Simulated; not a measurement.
# The complex V_N-V_Al in AlN (F-43m) at charge −1

Wanted: the geometry of V_N-V_Al at charge −1 in AlN (F-43m), and the states that it brings. We take a cell of 54 host atoms with 1 N and 1 Al taken out.

Main program and level: unnamed code; plane-wave PAW DFT, r2SCAN, HSE06 and PBE0; relaxation and single points of a defect supercell at fixed charge in a uniform background.

**1. The structure**

The cell holds 52 atoms: 26 Al and 26 N. Cell: a = 9.269 Å, b = 9.269 Å, c = 9.269 Å, α = 60.0°, β = 60.0°, γ = 60.0°. It derives from AlN (space group F-43m). Nearest the centre at fractional (0.375, 0.375, 0.542): N28 at 2.38 Å, N12 at 2.38 Å, N24 at 2.38 Å, Al31 at 2.38 Å, Al43 at 2.38 Å, Al27 at 2.38 Å, Al33 at 3.23 Å, Al45 at 3.23 Å. The cell carries charge −1.

As a file:

```xyz
52
Lattice="0.0000 6.5542 6.5542 6.5542 0.0000 6.5542 6.5542 6.5542 0.0000" Properties=species:S:1:pos:R:3 pbc="T T T"
Al    0.0000    0.0000    0.0000
N     1.0924    1.0924    1.0924
Al    2.1847    2.1847    0.0000
N     3.2771    3.2771    1.0924
Al    4.3695    4.3695    0.0000
N     5.4618    5.4618    1.0924
Al    2.1847    0.0000    2.1847
N     3.2771    1.0924    3.2771
Al    4.3695    2.1847    2.1847
N     5.4618    3.2771    3.2771
Al    6.5542    4.3695    2.1847
N     7.6466    5.4618    3.2771
Al    4.3695    0.0000    4.3695
N     5.4618    1.0924    5.4618
Al    6.5542    2.1847    4.3695
N     7.6466    3.2771    5.4618
Al    8.7389    4.3695    4.3695
N     9.8313    5.4618    5.4618
Al    0.0000    2.1847    2.1847
N     1.0924    3.2771    3.2771
Al    2.1847    4.3695    2.1847
N     3.2771    5.4618    3.2771
Al    4.3695    6.5542    2.1847
N     5.4618    7.6466    3.2771
Al    2.1847    2.1847    4.3695
N     3.2771    3.2771    5.4618
Al    4.3695    4.3695    4.3695
N     7.6466    7.6466    5.4618
Al    4.3695    2.1847    6.5542
N     5.4618    3.2771    7.6466
Al    6.5542    4.3695    6.5542
N     7.6466    5.4618    7.6466
Al    8.7389    6.5542    6.5542
N     9.8313    7.6466    7.6466
Al    0.0000    4.3695    4.3695
N     1.0924    5.4618    5.4618
Al    2.1847    6.5542    4.3695
N     3.2771    7.6466    5.4618
Al    4.3695    8.7389    4.3695
N     5.4618    9.8313    5.4618
Al    2.1847    4.3695    6.5542
N     3.2771    5.4618    7.6466
Al    4.3695    6.5542    6.5542
N     5.4618    7.6466    7.6466
Al    6.5542    8.7389    6.5542
N     7.6466    9.8313    7.6466
Al    4.3695    4.3695    8.7389
N     5.4618    5.4618    9.8313
Al    6.5542    6.5542    8.7389
N     7.6466    7.6466    9.8313
Al    8.7389    8.7389    8.7389
N     9.8313    9.8313    9.8313
```

The host's dielectric constants go in as inputs: 4.64 for the electrons alone, 8.51 with the ions, computed on the host (DFPT, PBEsol, on the r2SCAN cell), and a cell off the functional's own equilibrium shifts the ionic part.

The cell's shortest repeat is 9.3 Å.

Spin is on, and the cell's moment is fixed at 1 μB.

**2. Relaxation, r2SCAN**

Random displacements of about 0.05 Å break the site symmetry at the start, so that the relaxation can reach a distorted minimum if there is one. Forces are taken at one point at (¼, ¼, ¼). The cell holds 1 electron more than the neutral one, with a uniform background that keeps it neutral on the whole. The electron count is odd, so at least one spin is unpaired; this run locks the moment at 1 μB.

Input file qm1_M1.relax/input.yaml:

```yaml
crystal:
  lattice:
    - [0.0, 2.18472995, 2.18472995]
    - [2.18472995, 0.0, 2.18472995]
    - [2.18472995, 2.18472995, 0.0]
  atoms:
    - { symbol: Al, position: [0.0, 0.0, 0.0] }
    - { symbol: "N", position: [0.25, 0.25, 0.25] }
  supercell: [3, 3, 3]
  defects: [{ vacancy: 27 }, { vacancy: 28 }]
total_charge: -1
basis:
  ecutwfc: 500
  xc_grid: 2
hamiltonian:
  xc: r2scan
  pseudopotentials: { kind: paw, paw: { folder: soft_1 } }
kpoints:
  mp_grid: { grid: [1, 1, 1], shift: [0.25, 0.25, 0.25] }
magnetization:
  spin_polarized: true
  initial_magnetization: 1
  spin_locking: { lock_magnetization: hard }
scf:
  occupations: { method: fixed }
  max_iter: 100
output:
  forces: true
  charged_corrections:
    epsilon: 4.64
    static_epsilon: 8.51
    defect_position: [0.375, 0.375, 0.541667]
relax:
  f_tol: 0.02
  max_steps: 60
  random_displacement: { amplitude: 0.05, seed: 3563 }
checkpoint:
  write: "../qm1_M1.relax.run"
  compress: false
  write_wavefunctions: true
  write_every: 100000
```

The run is started by

```console
> dft run input.yaml --threads 8 --pin off --max-ram 18841MiB --backend cpu --events-out ev --progress --plain --runs-dir out
```

Numbers of over 12 decimals in the logs are rounded to 6 here.

The log of the run:

```text
[... repeated set-up lines and file paths are left out, and long positions are rounded to six places ...]
Warning: This run holds its total moment fixed (magnetization.spin_locking.lock_magnetization: hard) and mixes its density by anderson or broyden (scf.mixing.algorithm, typed or taken by auto). [...]
Engine: dft, aarch64-unknown-linux-gnu
Pseudopotentials: kind: paw
Pseudopotential: Al, paw, valence charge 3, recommended cutoff 500 eV (meta_gga), soft_1/Al.paw
Pseudopotential: N, paw, valence charge 5, recommended cutoff 500 eV (meta_gga), soft_1/N.paw
Functional definition: r2SCAN
  parameter k0 = 0.174
  parameter k1 = 0.065
  parameter a1 = 4.9479
  exchange = r2scan_x(k0 = k0, k1 = k1, a1 = a1)
  correlation = r2scan_c
Crystal: 52 atoms, lattice volume = 563.102 Å³
Basis set: ecut = 500 eV, 14331 PW (Γ), exchange–correlation on 144×144×144 points (8 copies of the dense FFT grid, shifted against one another)
Bands: 157, of which v1, the nominal top of the filled ones, is band 105 counted from 1 (104 counted from 0)
Symmetry: 1 space group operations
k-points: 1
Non-local potential: Al, projectors of the file, l = 0: 2, l = 1: 2, l = 2: 1
Non-local potential: N, projectors of the file, l = 0: 2, l = 1: 2, l = 2: 1
PAW form: soft (Blöchl's): semilocal exchange-correlation on the pseudo side does not see the compensation charge
PAW frozen core: Al, regenerated for the run's functional (the file was generated under x = pbe(κ = 0.804, μ = 0.219515), c = pbe(β = 0.066725))
PAW frozen core: N, regenerated for the run's functional (the file was generated under x = pbe(κ = 0.804, μ = 0.219515), c = pbe(β = 0.066725))
PAW one-centre angular grid: Al, 302 points (default); XC on 160 Gauss nodes
PAW one-centre angular grid: N, 302 points (default); XC on 160 Gauss nodes
Initial density: superposition of atomic densities (chi_scale 0.1, normalization cell, long waves kept (reshape's long-wave potential 0.14 eV rms))
Starting moments: Σ|m| = 1 μB on 52 of 52 sites
Initial wavefunctions: pseudopotential atomic-orbital guess
Functional: x = r2scan, c = r2scan; τ floored in thin density (d = 2e-4 eV/Å³)
SCF iter   1: F=—  HF=-24143.804311 eV  |F-HF|=—  |Δ(HF+E_count)|=         —  Δρ=6.48e-2 (↑6.37e-2 ↓6.48e-2)  dr2=1.21e2  dr2_τ=3.44e0  dr2_m=7.05e-2  M=1.000 μB ∫|m|=1.010 μB  β_m=1.20  ethr=3.10e-3  ⟨swp⟩=5.0  Hψ=1036  notcnv=0  defer=100
preconditioner: auto → Resta (q_TF=auto, 2.313 Å⁻¹)  ε∞=3.3  [insulator: Δε(μ)=0.930 eV  Ē_g=14.881 eV  n_scr=112 (ndim 8)  ℏωp=22.6 eV  f_vac=0.000  ε∞_Penn≈3.3]
spin=Collinear: Resta preconditioning applied to the charge; magnetization (m = ρ↑ − ρ↓) channel mixes plain (no charge-response kernel on spin).
SCF iter   2: F=—  HF=-24121.274140 eV  |F-HF|=—  |Δ(HF+E_count)|=    2.25e1  Δρ=3.35e-2 (↑3.35e-2 ↓3.32e-2)  dr2=3.22e1  dr2_τ=2.69e-1  dr2_m=3.59e-3  M=1.000 μB ∫|m|=1.080 μB  β_m=1.20  ethr=3.10e-3  ⟨swp⟩=3.0  Hψ=554  notcnv=0  defer=101  κ⁻¹=1.0e0(r=1)
SCF iter   3: F=—  HF=-24118.588687 eV  |F-HF|=—  |Δ(HF+E_count)|=    2.69e0  Δρ=2.36e-2 (↑1.73e-2 ↓2.36e-2)  dr2=6.77e0  dr2_τ=7.59e-2  dr2_m=3.12e-1  M=1.000 μB ∫|m|=1.294 μB  β_m=1.20  ethr=3.10e-3  ⟨swp⟩=3.0  Hψ=498  notcnv=0  defer=101  κ⁻¹=9.7e-2(r=2)
SCF iter   4: F=—  HF=-24119.176588 eV  |F-HF|=—  |Δ(HF+E_count)|=   5.88e-1  Δρ=1.57e-2 (↑1.41e-2 ↓1.57e-2)  dr2=3.65e0  dr2_τ=3.31e-2  dr2_m=2.78e-2  M=1.000 μB ∫|m|=1.235 μB  β_m=1.20  ethr=3.10e-3  ⟨swp⟩=2.0  Hψ=439  notcnv=0  defer=98  κ⁻¹=1.3e-2(r=3)
SCF iter   5: F=—  HF=-24119.286630 eV  |F-HF|=—  |Δ(HF+E_count)|=   1.10e-1  Δρ=6.82e-3 (↑6.82e-3 ↓6.65e-3)  dr2=6.60e-1  dr2_τ=7.96e-3  dr2_m=4.80e-3  M=1.000 μB ∫|m|=1.262 μB  β_m=1.20  ethr=1.75e-3  ⟨swp⟩=2.0  Hψ=499  notcnv=0  defer=100  κ⁻¹=2.3e-3(r=4)
SCF iter   6: F=—  HF=-24119.364415 eV  |F-HF|=—  |Δ(HF+E_count)|=   7.78e-2  Δρ=2.59e-3 (↑1.91e-3 ↓2.59e-3)  dr2=8.87e-2  dr2_τ=9.74e-4  dr2_m=3.92e-3  M=1.000 μB ∫|m|=1.224 μB  β_m=1.20  ethr=3.16e-4  ⟨swp⟩=2.5  Hψ=442  notcnv=0  defer=101  κ⁻¹=7.7e-4(r=5)
SCF iter   7: F=—  HF=-24119.377484 eV  |F-HF|=—  |Δ(HF+E_count)|=   1.31e-2  Δρ=2.76e-3 (↑9.45e-4 ↓2.76e-3)  dr2=7.11e-2  dr2_τ=1.16e-3  dr2_m=1.00e-2  M=1.000 μB ∫|m|=1.215 μB  β_m=1.20  ethr=4.25e-5  ⟨swp⟩=2.5  Hψ=446  notcnv=0  defer=101  κ⁻¹=5.3e-4(r=6)
SCF iter   8: F=—  HF=-24119.380966 eV  |F-HF|=—  |Δ(HF+E_count)|=   3.48e-3  Δρ=2.84e-3 (↑8.14e-4 ↓2.84e-3)  dr2=8.38e-2  dr2_τ=9.89e-4  dr2_m=9.49e-3  M=1.000 μB ∫|m|=1.214 μB  β_m=1.20  ethr=3.40e-5  ⟨swp⟩=2.0  Hψ=302  notcnv=0  defer=101  κ⁻¹=1.4e-5(r=7)
SCF iter   9: F=—  HF=-24119.380919 eV  |F-HF|=—  |Δ(HF+E_count)|=   4.68e-5  Δρ=2.76e-3 (↑8.10e-4 ↓2.76e-3)  dr2=7.97e-2  dr2_τ=9.23e-4  dr2_m=8.85e-3  M=1.000 μB ∫|m|=1.214 μB  β_m=1.20  ethr=3.40e-5  ⟨swp⟩=1.0  Hψ=220  notcnv=0  defer=94  κ⁻¹=3.3e-7(r=8)
SCF iter  10: F=—  HF=-24119.380194 eV  |F-HF|=—  |Δ(HF+E_count)|=   7.25e-4  Δρ=1.49e-3 (↑5.32e-4 ↓1.49e-3)  dr2=2.22e-2  dr2_τ=3.59e-4  dr2_m=2.56e-3  M=1.000 μB ∫|m|=1.209 μB  β_m=1.20  ethr=3.40e-5  ⟨swp⟩=3.0  Hψ=396  notcnv=0  defer=101  κ⁻¹=8.3e-8(r=8)
SCF iter  11: F=—  HF=-24119.380530 eV  |F-HF|=—  |Δ(HF+E_count)|=   3.37e-4  Δρ=3.00e-4 (↑3.00e-4 ↓2.96e-4)  dr2=1.39e-3  dr2_τ=1.60e-5  dr2_m=2.18e-5  M=1.000 μB ∫|m|=1.208 μB  β_m=1.20  ethr=1.06e-5  ⟨swp⟩=2.5  Hψ=443  notcnv=0  defer=101  κ⁻¹=7.3e-7(r=8)
SCF iter  12: F=—  HF=-24119.380701 eV  |F-HF|=—  |Δ(HF+E_count)|=   1.70e-4  Δρ=1.93e-4 (↑1.25e-4 ↓1.93e-4)  dr2=3.76e-4  dr2_τ=5.65e-6  dr2_m=3.72e-5  M=1.000 μB ∫|m|=1.207 μB  β_m=1.20  ethr=6.65e-7  ⟨swp⟩=2.0  Hψ=436  notcnv=0  defer=101  κ⁻¹=1.0e-6(r=8)
SCF iter  13: F=—  HF=-24119.380783 eV  |F-HF|=—  |Δ(HF+E_count)|=   8.21e-5  Δρ=6.24e-5 (↑5.35e-5 ↓6.24e-5)  dr2=5.81e-5  dr2_τ=5.78e-7  dr2_m=1.27e-6  M=1.000 μB ∫|m|=1.206 μB  β_m=1.20  ethr=1.80e-7  ⟨swp⟩=2.0  Hψ=382  notcnv=0  defer=101  κ⁻¹=4.7e-6(r=8)
SCF iter  14: F=—  HF=-24119.380800 eV  |F-HF|=—  |Δ(HF+E_count)|=   1.70e-5  Δρ=2.70e-5 (↑2.26e-5 ↓2.70e-5)  dr2=1.06e-5  dr2_τ=1.29e-7  dr2_m=5.48e-7  M=1.000 μB ∫|m|=1.206 μB  β_m=1.20  ethr=2.78e-8  ⟨swp⟩=2.0  Hψ=384  notcnv=0  defer=101  κ⁻¹=6.6e-6(r=8)
SCF iter  15: F=-24119.380803 eV  HF=-24119.380803 eV  |F-HF|=4.43e-7  |Δ(HF+E_count)|=   3.12e-6  Δρ=1.25e-5 (↑1.16e-5 ↓1.25e-5)  dr2=2.13e-6  dr2_τ=2.96e-8  dr2_m=3.57e-8  M=1.000 μB ∫|m|=1.206 μB  ethr=4.78e-9  ⟨swp⟩=3.5  Hψ=715  notcnv=0
SCF 1 converged in 15 iterations: F = -24119.380803 eV  dr2 = 2.13e-6
  greatest PAW one-centre occupation: 0.817 electrons in one spin orbital (limit 2), on the N atom at site 23 (counted from 0), in its partial waves of l = 0
[...]
SCF iter   7: F=—  HF=-24121.773269 eV  |F-HF|=—  |Δ(HF+E_count)|=   2.36e-5  Δρ=6.89e-5 (↑6.85e-5 ↓6.89e-5)  dr2=9.94e-5  dr2_τ=1.04e-6  dr2_m=3.77e-6  M=1.000 μB ∫|m|=1.197 μB  β_m=1.20  ethr=1.00e-6  ⟨swp⟩=2.0  Hψ=384  notcnv=0  defer=95  κ⁻¹=4.8e-5(r=6)
SCF iter   8: F=—  HF=-24121.773054 eV  |F-HF|=—  |Δ(HF+E_count)|=   2.15e-4  Δρ=5.05e-5 (↑3.73e-5 ↓5.05e-5)  dr2=4.25e-5  dr2_τ=3.40e-7  dr2_m=1.14e-6  M=1.000 μB ∫|m|=1.197 μB  β_m=1.20  ethr=4.75e-8  ⟨swp⟩=2.0  Hψ=383  notcnv=0  defer=94  κ⁻¹=2.6e-5(r=7)
SCF iter   9: F=—  HF=-24121.773058 eV  |F-HF|=—  |Δ(HF+E_count)|=   4.02e-6  Δρ=1.89e-5 (↑1.43e-5 ↓1.89e-5)  dr2=6.72e-6  dr2_τ=8.38e-8  dr2_m=1.63e-7  M=1.000 μB ∫|m|=1.197 μB  β_m=1.20  ethr=2.03e-8  ⟨swp⟩=2.0  Hψ=428  notcnv=0  defer=94  κ⁻¹=8.2e-6(r=8)
SCF iter  10: F=—  HF=-24121.773060 eV  |F-HF|=—  |Δ(HF+E_count)|=   1.23e-6  Δρ=8.70e-6 (↑6.42e-6 ↓8.70e-6)  dr2=9.64e-7  dr2_τ=8.63e-9  dr2_m=3.29e-8  M=1.000 μB ∫|m|=1.197 μB  β_m=1.20  ethr=3.21e-9  ⟨swp⟩=2.0  Hψ=382  notcnv=0  defer=94  κ⁻¹=8.4e-6(r=8)
SCF iter  11: F=—  HF=-24121.773060 eV  |F-HF|=—  |Δ(HF+E_count)|=   2.00e-7  Δρ=4.24e-6 (↑3.62e-6 ↓4.24e-6)  dr2=2.32e-7  dr2_τ=2.35e-9  dr2_m=7.29e-9  M=1.000 μB ∫|m|=1.197 μB  β_m=1.20  ethr=4.61e-10  ⟨swp⟩=2.0  Hψ=382  notcnv=0  defer=94  κ⁻¹=2.5e-6(r=8)
SCF iter  12: F=—  HF=-24121.773060 eV  |F-HF|=—  |Δ(HF+E_count)|=   9.45e-8  Δρ=1.73e-6 (↑1.11e-6 ↓1.73e-6)  dr2=4.52e-8  dr2_τ=4.76e-10  dr2_m=2.44e-9  M=1.000 μB ∫|m|=1.197 μB  β_m=1.20  ethr=4.78e-11  ⟨swp⟩=4.0  Hψ=818  notcnv=0  κ⁻¹=6.6e-7(r=8)
SCF iter  13: F=-24121.773060 eV  HF=-24121.773060 eV  |F-HF|=1.95e-9  |Δ(HF+E_count)|=   6.77e-9  Δρ=5.81e-7 (↑5.67e-7 ↓5.81e-7)  dr2=5.37e-9  dr2_τ=6.32e-11  dr2_m=8.33e-11  M=1.000 μB ∫|m|=1.197 μB  ethr=2.16e-11  ⟨swp⟩=3.0  Hψ=693  notcnv=0
SCF 5 converged in 13 iterations: F = -24121.773060 eV  dr2 = 5.37e-9
relax step   5: F+E_penalty+E_count = -24121.77306000 eV  Δ(F+E_penalty+E_count) = -2.337e-2 eV  max|allowed force component| = 1.485e-2 eV/Å  Δτ_max = 0.0262 Å  (13 SCF iters, accepted)
NSCF: frozen V_eff on 1 k-points
the band table was solved once a step of the walk had ended and its energy, with any forces and stress, was formed, with the checks that follow a solve (1892 applications of the Hamiltonian). They found nothing against the state; [...]
iter 1 solved again at ethr=2.58e-12 eV; its pass at ethr=3.10e-3 eV (dr2=5.38e-9 eV) is discarded
SCF iter   1: F=—  HF=-24121.773060 eV  |F-HF|=—  |Δ(HF+E_count)|=         —  Δρ=5.81e-7 (↑5.67e-7 ↓5.81e-7)  dr2=5.36e-9  dr2_τ=6.32e-11  dr2_m=8.34e-11  M=1.000 μB ∫|m|=1.197 μB  β_m=1.20  ethr=2.58e-12  ⟨swp⟩=1.0  Hψ=876  notcnv=0
SCF iter   2: F=-24121.773060 eV  HF=-24121.773060 eV  |F-HF|=8.22e-10  |Δ(HF+E_count)|=   1.20e-9  Δρ=4.85e-7 (↑4.11e-7 ↓4.85e-7)  dr2=3.84e-9  dr2_τ=3.43e-11  dr2_m=6.21e-11  M=1.000 μB ∫|m|=1.197 μB  ethr=2.56e-12  ⟨swp⟩=2.0  Hψ=518  notcnv=0
SCF 6 converged in 2 iterations: F = -24121.773060 eV  dr2 = 3.84e-9
NSCF: frozen V_eff on 1 k-points
the band table was solved once a step of the walk had ended and its energy, with any forces and stress, was formed, with the checks that follow a solve (1279 applications of the Hamiltonian). They found nothing against the state; [...]
SCF converged after 2 iterations
Stability not checked: this state was not tested for a lower state beside it, because the mixer in use, unlike msr1, does not test its closes by its own steps (another_mixer; see scf.mixing.algorithm and scf.lower_state_search)
Magnetization: 1.0000 μB (105.0000 up, 104.0000 down)
Absolute magnetization: 1.1992 μB (∫|ρ↑−ρ↓|, with the PAW one-centre terms)
Spin contamination: 0.0124 ħ² per cell (⟨S²⟩ above its minimum at these occupations)
Per-site moments (μB) at R_I (Å): [(1.3786275644343108e-5, 0.778079), (-0.00183805, 0.774438), (-4.2868940572058454e-5, 0.774438), [... 49 left out ...]
Free energy (F): -24121.773060 eV
Harris-Foulkes:  -24121.773060 eV  (|F-HF|=8.22e-10)
Internal energy: -24121.773060 eV  (E = F + TS)
E sigma→0 (E₀):  -24121.773060 eV
Fermi energy:    7.758165 (↑ 7.566219, ↓ 7.758165) eV
--- Per-component energies (eV) ---
  E_band       = 221.329322
  E_kinetic    = 4108.410610
  E_local      = -5926.758515  (includes V_loc(G=0)·N_el)
  E_nonlocal   = 1136.696245
  E_hartree    = 2224.174750
  E_xc         = -2506.228255
  E_vxc        = -3068.522942  (∫ρ·V_xc dr)
  E_paw        = -15730.568566  (= ΣΔE_a)
  E_vpaw       = -640.782189  (= ΣTr[D̂ρ^β])
  E_aug_tail   = -0.000158  (compensation charges beyond the density's cutoff)
  E_vtau       = 163.937050  (kinetic-family band-sum trace: ∫τ·v_τ [+ j·A + Jᵃ·Aᵃ] dr)
  E_ewald      = -7425.167675
  E_core_change = -2.331495  (= ΣΔE_core)
  E_smearing   = -0.000000  (= −TS)
  E_closure    = 0.000000  (closes the sum)
  E_deformation_potential = -16.560976  (in the stress; not in F)
  Σ components = -24121.773060   (vs F -24121.773060, Δ=0.00e0)
--- Forces (eV/Å), atoms counted from 1 ---
  atom   1  Al    -0.00037676    -0.00127650    -0.00569688
  atom   2  N     -0.00326308     0.00249812     0.00110880
  [... 9 atoms left out ...]
  atom  12  N      0.00912930    -0.00415720     0.00174185
  [... 11 atoms left out ...]
  atom  24  N     -0.00066750     0.00447992    -0.00019672
  [... 2 atoms left out ...]
  atom  27  Al    -0.00910534    -0.00812360    -0.00372143
  atom  28  N      0.01121149     0.00139697    -0.00186671
  [... 2 atoms left out ...]
  atom  31  Al     0.00013038    -0.00269099     0.00418924
  atom  32  N      0.00211842     0.00378698     0.00776214
  atom  33  Al    -0.01036561     0.00832834    -0.00406075
  [... 5 atoms left out ...]
  atom  39  Al    -0.00418615     0.00480236     0.01503684
  [... 3 atoms left out ...]
  atom  43  Al     0.00347313     0.00060790     0.00617197
  [... 1 atom left out ...]
  atom  45  Al     0.01437920    -0.01185533    -0.00749377
  [... 7 atoms left out ...]
  max |Σ_I F_I| component: 9.09e-3 eV/Å
--- Charged-cell corrections in eV (Makov–Payne, q = -1.000 e, ε = 8.510) ---
  F (periodic)     = -24121.773060  (uncorrected; the corrections below are reported, never added to it)
  E_corr1          = +0.295917  (monopole, q²α_M/2εL)
  F Makov-Payne    = -24121.477143  (F + E_corr1; no measured alignment; for a localised charge, not one spread in a band: unchecked)
  no potential alignment in this run, which stands beside a crystal: run the host's input off dft write-host-input, and read the two finished runs by dft place-levels (neither reads a slab, a wire or a sheet, whose cell leaves a vacuum)
--- Band table (eV) ---
  k-point 0 ↑: bands = ["-9.3942", "-8.6840", "-8.3178", "-8.2963", [... 149 left out ...] "17.4806", "17.5106", "17.9062", "18.0216"]
  k-point 0 ↓: bands = ["-9.3688", "-8.6559", "-8.2966", "-8.2736", [... 149 left out ...] "17.5076", "17.5321", "17.9320", "18.0368"]
--- Relaxed structure (5 steps of the walk, 4 accepted, 0 SCFs on fresh bases) ---
  F+E_penalty+E_count = -24121.77306000 eV   max|allowed force component| = 1.485e-2 eV/Å
  atoms:
    - { symbol: Al, position: [9.126718049536303e-5, 0.001242, -0.000962] }
    - { symbol: N, position: [0.082520, 0.083577, 0.084991] }
    [... 9 atoms left out ...]
    - { symbol: N, position: [0.059659, 0.423831, 0.758072] }
    [... 11 atoms left out ...]
    - { symbol: N, position: [0.425286, 0.055103, 0.760280] }
    [... 2 atoms left out ...]
    - { symbol: Al, position: [0.335253, 0.337284, 0.333506] }
    - { symbol: N, position: [0.423776, 0.423219, 0.757530] }
    [... 2 atoms left out ...]
    - { symbol: Al, position: [0.336679, 0.660318, 0.334129] }
    - { symbol: N, position: [0.416488, 0.749325, 0.416369] }
    - { symbol: Al, position: [0.334935, 0.659657, 0.669140] }
    [... 5 atoms left out ...]
    - { symbol: Al, position: [0.666644, 0.003657, 0.665913] }
    [... 3 atoms left out ...]
    - { symbol: Al, position: [0.660443, 0.338189, 0.333122] }
    [... 1 atom left out ...]
    - { symbol: Al, position: [0.660043, 0.336062, 0.668942] }
    [... 7 atoms left out ...]
```

Wall time 50 s (8 threads of Arm Neoverse V2, shared host); peak memory 1.8 GiB.

The steps of the relaxation:

| step | energy less that of the first step (eV) | largest force component (eV/Å) |
| --- | --- | --- |
| 1 | 0.0000 | 2.8193 |
| 2 | -1.8082 | 1.4046 |
| 3 | -2.3689 | 0.4351 |
| 4 | -2.2685 | 1.0402 |
| 5 | -2.3923 | 0.0149 |

Relaxation step 4 was tried and not accepted.

The atoms that moved most (Å, from the sites as typed, ahead of the random displacement, the mean shift of all atoms taken out):

| atom | dx | dy | dz | length |
| --- | --- | --- | --- | --- |
| N24 | -0.122 | 0.124 | -0.129 | 0.217 |
| N12 | 0.095 | -0.102 | -0.109 | 0.177 |
| N28 | 0.088 | 0.096 | 0.089 | 0.157 |
| Al33 | -0.034 | 0.027 | -0.036 | 0.057 |
| Al31 | -0.041 | 0.027 | -0.021 | 0.053 |
| Al43 | 0.026 | -0.042 | -0.010 | 0.050 |
| Al45 | 0.028 | -0.028 | -0.026 | 0.048 |
| Al27 | 0.022 | 0.014 | 0.038 | 0.046 |

The largest force component ends at 0.0149 eV/Å, within the tolerance of 0.02 eV/Å. The energy fell by 2.39 eV, counted from the randomly displaced start.

Neighbours of the ideal centre at the end:

| atom | distance (Å) |
| --- | --- |
| Al31 | 2.340 |
| Al27 | 2.344 |
| Al43 | 2.344 |
| N28 | 2.531 |
| N12 | 2.548 |
| N24 | 2.583 |
| Al33 | 3.193 |
| Al45 | 3.200 |
| Al17 | 3.200 |
| N38 | 3.207 |
| N22 | 3.208 |
| Al39 | 3.213 |
| N10 | 3.218 |
| N16 | 3.219 |
| N44 | 3.223 |
| N32 | 3.224 |

(Continued in part 2 of 3.)

[Logs are printed without paths, hosts, clocks, repeated set-up lines and the standing remarks that a program may print on its own settings, such as how far it seeks lower states.]

[Hosts, paths, dates, database ids (printed as entryN), source tags and the programs' standing remarks are cut or masked in the printed files.]

[A defect's name tells the site on which it was built; relaxed atoms can leave that site.]

[For some hosts the program warned that the k-mesh of the response run may be too coarse for force constants and the static dielectric constant; such warnings are not shown here.]
